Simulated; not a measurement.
Computed results, one entry a study.

```
TePtS monolayer, Janus: from the cell to its phonons
1.0
     3.81071    0.00000    0.00000
    -1.90535    3.30017    0.00000
     0.00000    0.00000   30.00000
Pt S Te
1 1 1
Direct
  0.00000 0.00000 0.33498
  0.33333 0.66667 0.37456
  0.66667 0.33333 0.28713
# method: DFT PBE, scalar-relativistic, plane waves, PAW
# program: unnamed code
# settings of one run: cutoff 420 eV, 9×9×1 k-mesh, 3×3×1 q-mesh, fixed occupations
# cost: 5 runs, 6.6 min in all on 8 threads of Intel Xeon Platinum 8488C (Sapphire Rapids), shared host (the runs of this entry)
# notes: Values taken over the cell’s volume include its vacuum. The program’s warnings: phonon interpolation lacks quadrupole term and vibrations at or below zero. In a sheet or slab the interpolated bending branch near Γ is rough, since the rotational sum rule isn’t imposed. The program warns that the interpolation holds no quadrupole term, so branches close to Γ can be off in this crystal. Spin-orbit coupling is left out, which can matter for the heavy elements here. The starting cell was built on a prototype and not taken from a measurement. These are harmonic frequencies at zero temperature: [rest of the remark cut]
# space group after relaxation (within 0.01 Å): P3m1
# area per atom: 4.19 Å²
# gap on the k-mesh: 0.893 eV
# highest optical mode at the zone centre (no LO-TO term): 285 cm⁻¹
# lowest optical zone-centre mode: 167 cm⁻¹
# largest Born charge (third of the trace): 1.51 e
# lowest mode on the q mesh (acoustic modes at Γ apart): 51.9 cm⁻¹
# highest frequency on the path or at a solved wavevector: 285 cm⁻¹
# imaginary modes on the 3×3×1 q mesh: none
```

[Logs are printed without paths, hosts, clocks, repeated set-up lines and the standing remarks that a program may print on its own settings, such as how far it seeks lower states.]

[Hosts, paths, dates, database ids (printed as entryN), source tags and the programs' standing remarks are cut or masked in the printed files.]
